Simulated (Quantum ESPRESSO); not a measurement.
# Band extrema and thermoelectric coefficients of GaAs, part 3 of 7

Wanted: the gap, valleys, effective masses and constant-relaxation-time transport of GaAs.

Quantum ESPRESSO 7.5; DFT PBEsol, scalar-relativistic, plane waves, GBRV ultrasoft pseudopotentials.

So far, gap on the ground-state mesh (eV): step 2 (a first look on a coarse mesh) 0.450; step 3 (relaxing the structure) 0.442. The relaxed cell has a = 5.656 Å (conventional setting).

## 4. Ground state

The self-consistent density of the unstrained cell, on which its band runs build.

The input, scf.in:

```
&CONTROL
  calculation = 'scf'
  prefix      = 'x'
  outdir      = './tmp'
  pseudo_dir  = './pseudo'
  tprnfor     = .true.
  tstress     = .true.
/
&SYSTEM
  ibrav       = 0
  nat         = 2
  ntyp        = 2
  ecutwfc     = 45.0
  ecutrho     = 270.0
  occupations = 'fixed'
  nbnd        = 14
/
&ELECTRONS
  conv_thr         = 1.0d-12
  mixing_beta      = 0.7
  electron_maxstep = 100
/
ATOMIC_SPECIES
 As     74.9216  As.upf
 Ga     69.7230  Ga.upf
CELL_PARAMETERS angstrom
     0.000000000    2.827986475    2.827986475
     2.827986475    0.000000000    2.827986475
     2.827986475    2.827986475    0.000000000
ATOMIC_POSITIONS crystal
 As     0.000000000   0.000000000   0.000000000
 Ga     0.250000000   0.250000000   0.250000000
K_POINTS automatic
 10 10 10 0 0 0
```

On the command line:

```console
$ OMP_NUM_THREADS=1 mpirun -n 4 pw.x -nk 4 -in scf.in > scf.out
```

The program printed:

```text
[banner, memory and clock lines left out]
Program PWSCF v.7.5

     Message from routine setup:
     using ibrav=0 with symmetry is DISCOURAGED, use correct ibrav instead

     G-vector sticks info

     bravais-lattice index     =            0
     lattice parameter (alat)  =       7.5577  a.u.
     unit-cell volume          =     305.2520 (a.u.)^3
     number of atoms/cell      =            2
     number of atomic types    =            2
     number of electrons       =        24.00
     number of Kohn-Sham states=           14
     kinetic-energy cutoff     =      45.0000  Ry
     charge density cutoff     =     270.0000  Ry
     scf convergence threshold =      1.0E-12
     mixing beta               =       0.7000
     number of iterations used =            8  plain     mixing
     Exchange-correlation= SLA  PW   PSX  PSC
                           (   1   4  10   8   0   0   0)

     celldm(1)=   7.557727  celldm(2)=   0.000000  celldm(3)=   0.000000
     celldm(4)=   0.000000  celldm(5)=   0.000000  celldm(6)=   0.000000

     crystal axes: (cart. coord. in units of alat)
               a(1) = (   0.000000   0.707107   0.707107 )
               a(2) = (   0.707107   0.000000   0.707107 )
               a(3) = (   0.707107   0.707107   0.000000 )

     reciprocal axes: (cart. coord. in units 2 pi/alat)
               b(1) = ( -0.707107  0.707107  0.707107 )
               b(2) = (  0.707107 -0.707107  0.707107 )
               b(3) = (  0.707107  0.707107 -0.707107 )

     PseudoPot. # 1 for As read from file:
     ./pseudo/As.upf
     Pseudo is Ultrasoft + core correction, Zval =  5.0
     Using radial grid of  875 points,  6 beta functions with:
                l(1) =   0
                l(2) =   0
                l(3) =   1
                l(4) =   1
                l(5) =   2
                l(6) =   2
     Q(r) pseudized with  8 coefficients,  rinner =    1.300   1.300   1.300
                                                       1.300   1.300

     PseudoPot. # 2 for Ga read from file:
     ./pseudo/Ga.upf
     Pseudo is Ultrasoft + core correction, Zval = 19.0
     Using radial grid of  871 points,  6 beta functions with:
                l(1) =   0
                l(2) =   0
                l(3) =   1
                l(4) =   1
                l(5) =   2
                l(6) =   2
     Q(r) pseudized with  8 coefficients,  rinner =    1.250   1.250   1.250
                                                       1.250   1.250

     atomic species   valence    mass     pseudopotential
     As                5.00    74.92160     As( 1.00)
     Ga               19.00    69.72300     Ga( 1.00)

     24 Sym. Ops. (no inversion) found

   Cartesian axes

     site n.     atom                  positions (alat units)
         1        As     tau(   1) = (   0.0000000   0.0000000   0.0000000  )
         2        Ga     tau(   2) = (   0.3535534   0.3535534   0.3535534  )

     number of k points=    47
                       cart. coord. in units 2pi/alat
        k(    1) = (   0.0000000   0.0000000   0.0000000), wk =   0.0020000
        k(    2) = (   0.0707107   0.0707107  -0.0707107), wk =   0.0160000
        k(    3) = (   0.1414214   0.1414214  -0.1414214), wk =   0.0160000
        k(    4) = (   0.2121320   0.2121320  -0.2121320), wk =   0.0160000
        k(    5) = (   0.2828427   0.2828427  -0.2828427), wk =   0.0160000
        k(    6) = (  -0.3535534  -0.3535534   0.3535534), wk =   0.0080000
        k(    7) = (   0.1414214  -0.0000000   0.0000000), wk =   0.0120000
        k(    8) = (   0.2121320   0.0707107  -0.0707107), wk =   0.0480000
        k(    9) = (   0.2828427   0.1414214  -0.1414214), wk =   0.0480000
        k(   10) = (   0.3535534   0.2121320  -0.2121320), wk =   0.0480000
        k(   11) = (  -0.2828427  -0.4242641   0.4242641), wk =   0.0480000
        k(   12) = (  -0.2121320  -0.3535534   0.3535534), wk =   0.0480000
        k(   13) = (  -0.1414214  -0.2828427   0.2828427), wk =   0.0480000
        k(   14) = (  -0.0707107  -0.2121320   0.2121320), wk =   0.0480000
        k(   15) = (   0.0000000  -0.1414214   0.1414214), wk =   0.0240000
        k(   16) = (   0.2828427  -0.0000000   0.0000000), wk =   0.0120000
[...]
k(   40) = (   0.0000000  -0.2828427   0.4242641), wk =   0.0480000
        k(   41) = (  -0.1414214  -0.5656854   0.7071068), wk =   0.0480000
        k(   42) = (  -0.0707107  -0.4949747   0.6363961), wk =   0.0960000
        k(   43) = (   0.0000000  -0.4242641   0.5656854), wk =   0.0480000
        k(   44) = (  -0.7071068   0.1414214   0.0000000), wk =   0.0240000
        k(   45) = (  -0.1414214  -0.4242641   0.7071068), wk =   0.0480000
        k(   46) = (  -0.0707107  -0.3535534   0.6363961), wk =   0.0480000
        k(   47) = (  -0.7071068   0.2828427   0.0000000), wk =   0.0240000

     Dense  grid:    22995 G-vectors     FFT dimensions: (  40,  40,  40)

     Smooth grid:    12387 G-vectors     FFT dimensions: (  36,  36,  36)

     Initial potential from superposition of free atoms

     starting charge      22.9998, renormalised to      24.0000
     Starting wfcs are   16 randomized atomic wfcs

     per-process dynamical memory:    36.2 Mb

     Self-consistent Calculation

     iteration #  1     ecut=    45.00 Ry     beta= 0.70
     Davidson diagonalization with overlap
     ethr =  1.00E-02,  avg # of iterations =  3.2

     total energy              =    -450.67412487 Ry
     estimated scf accuracy    <       6.64556779 Ry

     iteration #  2     ecut=    45.00 Ry     beta= 0.70
     Davidson diagonalization with overlap
     ethr =  1.00E-02,  avg # of iterations =  3.0

     total energy              =    -454.29615990 Ry
     estimated scf accuracy    <       6.52057443 Ry

     iteration #  3     ecut=    45.00 Ry     beta= 0.70
     Davidson diagonalization with overlap
     ethr =  1.00E-02,  avg # of iterations =  2.1

     total energy              =    -455.02822163 Ry
     estimated scf accuracy    <       0.41387043 Ry

     iteration #  4     ecut=    45.00 Ry     beta= 0.70
     Davidson diagonalization with overlap
     ethr =  1.72E-03,  avg # of iterations =  2.1

     total energy              =    -455.00089683 Ry
     estimated scf accuracy    <       0.10516514 Ry

     iteration #  5     ecut=    45.00 Ry     beta= 0.70
     Davidson diagonalization with overlap
     ethr =  4.38E-04,  avg # of iterations =  2.0

     total energy              =    -455.02033842 Ry
     estimated scf accuracy    <       0.00181244 Ry

     iteration #  6     ecut=    45.00 Ry     beta= 0.70
     Davidson diagonalization with overlap
[...]
iteration # 17     ecut=    45.00 Ry     beta= 0.70
     Davidson diagonalization with overlap
     ethr =  1.00E-13,  avg # of iterations =  1.1

     End of self-consistent calculation

          k = 0.0000 0.0000 0.0000 (  1471 PWs)   bands (ev):

   -86.9822 -86.9822 -86.9822  -7.5956  -7.5956  -7.5956  -7.5151  -7.5151
    -5.6088   7.1401   7.1401   7.1401   7.5820  10.8404

          k = 0.0707 0.0707-0.0707 (  1528 PWs)   bands (ev):

   -86.9832 -86.9828 -86.9828  -7.6049  -7.5933  -7.5933  -7.5153  -7.5153
    -5.4905   5.6020   6.9801   6.9801   8.5660  11.0777

          k = 0.1414 0.1414-0.1414 (  1540 PWs)   bands (ev):

   -86.9833 -86.9830 -86.9830  -7.6275  -7.5874  -7.5874  -7.5152  -7.5152
    -5.1509   3.8152   6.6360   6.6360   8.6620  11.5393

          k = 0.2121 0.2121-0.2121 (  1552 PWs)   bands (ev):

   -86.9837 -86.9830 -86.9830  -7.6526  -7.5812  -7.5812  -7.5140  -7.5140
    -4.6425   2.1985   6.3009   6.3009   8.3749  11.7869

          k = 0.2828 0.2828-0.2828 (  1549 PWs)   bands (ev):

   -86.9836 -86.9831 -86.9831  -7.6711  -7.5772  -7.5772  -7.5120  -7.5120
    -4.0998   0.9669   6.0746   6.0746   8.1458  11.7702

          k =-0.3536-0.3536 0.3536 (  1538 PWs)   bands (ev):

   -86.9833 -86.9830 -86.9830  -7.6779  -7.5759  -7.5759  -7.5110  -7.5110
    -3.8329   0.4670   5.9959   5.9959   8.0646  11.7300

          k = 0.1414-0.0000 0.0000 (  1523 PWs)   bands (ev):

   -86.9831 -86.9827 -86.9827  -7.6103  -7.5911  -7.5911  -7.5170  -7.5138
    -5.4512   5.5566   6.6799   6.6799   9.1092  10.3434

          k = 0.2121 0.0707-0.0707 (  1541 PWs)   bands (ev):

   -86.9833 -86.9830 -86.9830  -7.6284  -7.5863  -7.5852  -7.5188  -7.5127
    -5.1851   4.2151   6.2794   6.3377   9.4931  10.4280

          k = 0.2828 0.1414-0.1414 (  1553 PWs)   bands (ev):

   -86.9835 -86.9832 -86.9831  -7.6507  -7.5810  -7.5786  -7.5191  -7.5114
    -4.7296   2.6613   5.8937   5.9536   9.2815  11.0735

          k = 0.3536 0.2121-0.2121 (  1559 PWs)   bands (ev):

   -86.9836 -86.9832 -86.9832  -7.6696  -7.5768  -7.5742  -7.5171  -7.5102
    -4.1819   1.3348   5.4813   5.7815   9.0304  11.3738

          k =-0.2828-0.4243 0.4243 (  1543 PWs)   bands (ev):

   -86.9833 -86.9831 -86.9831  -7.6791  -7.5747  -7.5727  -7.5141  -7.5105
    -3.7857   0.5725   5.2035   5.7882   8.8934  11.4505

          k =-0.2121-0.3536 0.3536 (  1551 PWs)   bands (ev):

   -86.9834 -86.9832 -86.9831  -7.6768  -7.5747  -7.5740  -7.5129  -7.5122
    -3.8787   0.7415   5.1051   5.9672   8.9055  11.6077

          k =-0.1414-0.2828 0.2828 (  1562 PWs)   bands (ev):

   -86.9837 -86.9834 -86.9831  -7.6630  -7.5781  -7.5768  -7.5159  -7.5123
    -4.3660   1.7386   5.2123   6.2853   9.0587  11.8628

          k =-0.0707-0.2121 0.2121 (  1557 PWs)   bands (ev):

   -86.9835 -86.9832 -86.9832  -7.6415  -7.5845  -7.5815  -7.5174  -7.5132
    -4.8999   3.1565   5.5517   6.6686   9.2728  11.5531

          k = 0.0000-0.1414 0.1414 (  1538 PWs)   bands (ev):

   -86.9832 -86.9830 -86.9829  -7.6192  -7.5906  -7.5877  -7.5168  -7.5141
    -5.2983   4.6166   6.1874   6.9688   9.1633  10.9825

          k = 0.2828-0.0000 0.0000 (  1535 PWs)   bands (ev):

   -86.9832 -86.9829 -86.9829  -7.6434  -7.5789  -7.5789  -7.5229  -7.5105
    -4.9978   3.8444   5.8367   5.8367   9.3879  10.3754

          k = 0.3536 0.0707-0.0707 (  1551 PWs)   bands (ev):

[...]
k = 0.4243 0.1414-0.1414 (  1567 PWs)   bands (ev):

[...]
k =-0.2121-0.4950 0.4950 (  1559 PWs)   bands (ev):

[...]
k =-0.1414-0.4243 0.4243 (  1555 PWs)   bands (ev):

[...]
k =-0.0707-0.3536 0.3536 (  1556 PWs)   bands (ev):

[...]
k = 0.0000-0.2828 0.2828 (  1554 PWs)   bands (ev):

[...]
k = 0.4243 0.0000-0.0000 (  1572 PWs)   bands (ev):

[...]
k = 0.4950 0.0707-0.0707 (  1565 PWs)   bands (ev):

[...]
k =-0.1414-0.5657 0.5657 (  1560 PWs)   bands (ev):

[...]
k =-0.0707-0.4950 0.4950 (  1563 PWs)   bands (ev):

[...]
k =-0.0000-0.4243 0.4243 (  1554 PWs)   bands (ev):

[...]
k = 0.5657-0.0000 0.0000 (  1584 PWs)   bands (ev):

[...]
k =-0.0707-0.6364 0.6364 (  1567 PWs)   bands (ev):

[...]
k = 0.0000-0.5657 0.5657 (  1558 PWs)   bands (ev):

[...]
k =-0.7071 0.0000 0.0000 (  1588 PWs)   bands (ev):

[...]
k = 0.2828 0.1414 0.0000 (  1549 PWs)   bands (ev):

[...]
k = 0.3536 0.2121-0.0707 (  1555 PWs)   bands (ev):

[...]
k =-0.2828-0.4243 0.5657 (  1561 PWs)   bands (ev):

[...]
k =-0.2121-0.3536 0.4950 (  1548 PWs)   bands (ev):

[...]
k = 0.4243 0.1414-0.0000 (  1561 PWs)   bands (ev):

[...]
k =-0.2121-0.4950 0.6364 (  1562 PWs)   bands (ev):

[...]
k =-0.1414-0.4243 0.5657 (  1552 PWs)   bands (ev):

[...]
k =-0.0707-0.3536 0.4950 (  1554 PWs)   bands (ev):

[...]
k = 0.0000-0.2828 0.4243 (  1556 PWs)   bands (ev):

   -86.9834 -86.9834 -86.9831  -7.6781  -7.5715  -7.5656  -7.5216  -7.5112
[...]
k =-0.1414-0.5657 0.7071 (  1558 PWs)   bands (ev):

   -86.9835 -86.9833 -86.9832  -7.6980  -7.5562  -7.5524  -7.5341  -7.5048
[...]
k =-0.0707-0.4950 0.6364 (  1566 PWs)   bands (ev):

   -86.9836 -86.9835 -86.9833  -7.6991  -7.5592  -7.5511  -7.5307  -7.5070
[...]
k = 0.0000-0.4243 0.5657 (  1564 PWs)   bands (ev):

   -86.9836 -86.9834 -86.9832  -7.6945  -7.5644  -7.5536  -7.5255  -7.5106
    -3.1680   0.5689   3.2086   4.6711   9.8461  12.5162

          k =-0.7071 0.1414 0.0000 (  1564 PWs)   bands (ev):

   -86.9836 -86.9834 -86.9833  -7.7056  -7.5516  -7.5483  -7.5359  -7.5040
    -3.0710   0.3559   4.1105   4.1756   9.2335   9.4626

          k =-0.1414-0.4243 0.7071 (  1562 PWs)   bands (ev):

   -86.9835 -86.9835 -86.9832  -7.6927  -7.5653  -7.5541  -7.5263  -7.5096
    -3.3129   0.7447   3.5197   4.4596  10.9660  11.2783

          k =-0.0707-0.3536 0.6364 (  1566 PWs)   bands (ev):

   -86.9836 -86.9835 -86.9832  -7.6946  -7.5655  -7.5522  -7.5253  -7.5110
    -3.1329   0.5568   3.3757   4.2348  11.1217  11.7185

          k =-0.7071 0.2828 0.0000 (  1572 PWs)   bands (ev):

   -86.9837 -86.9835 -86.9833  -7.6981  -7.5622  -7.5501  -7.5280  -7.5093
    -3.0376   0.4643   3.6471   3.8179  10.9711  11.1322

     highest occupied, lowest unoccupied level (ev):     7.1401    7.5820

!    total energy              =    -455.02135324 Ry
     estimated scf accuracy    <          1.4E-13 Ry

     The total energy is the sum of the following terms:
     one-electron contribution =    -407.22896144 Ry
     hartree contribution      =     211.35049210 Ry
     xc contribution           =     -79.30741772 Ry
     ewald contribution        =    -179.83546618 Ry

     convergence has been achieved in  17 iterations

     Forces acting on atoms (cartesian axes, Ry/au):

     atom    1 type  1   force =    -0.00000000   -0.00000000    0.00000000
     atom    2 type  2   force =     0.00000000   -0.00000000   -0.00000000

     Total force =     0.000000     Total SCF correction =     0.000000

     Computing stress (Cartesian axis) and pressure

          total   stress  (Ry/bohr**3)                   (kbar)     P=        0.02
   0.00000016   0.00000000   0.00000000            0.02        0.00        0.00
   0.00000000   0.00000016   0.00000000            0.00        0.02        0.00
   0.00000000   0.00000000   0.00000016            0.00        0.00        0.02

     XML data file, charge density, pseudopotentials, collected wavefunctions
```

Elapsed: 12 s, on 4 MPI ranks of Arm Neoverse V1, shared host; peak memory 0.08 GiB; 49 s of CPU time.

This step gave:

| Property | Result |
| --- | --- |
| pressure | 0.002 GPa |

At this level the gap is 0.44 eV on the k-mesh of the self-consistent run, which can miss the band edges.

(Continued in part 4 of 7.)

[Launcher and loader lines and one remark on files are left out of these logs.]

[Logs are printed without paths, hosts, clocks, repeated set-up lines and the standing remarks that a program may print on its own settings, such as how far it seeks lower states.]

[Hosts, paths, dates, database ids (printed as entryN), source tags and the programs' standing remarks are cut or masked in the printed files.]
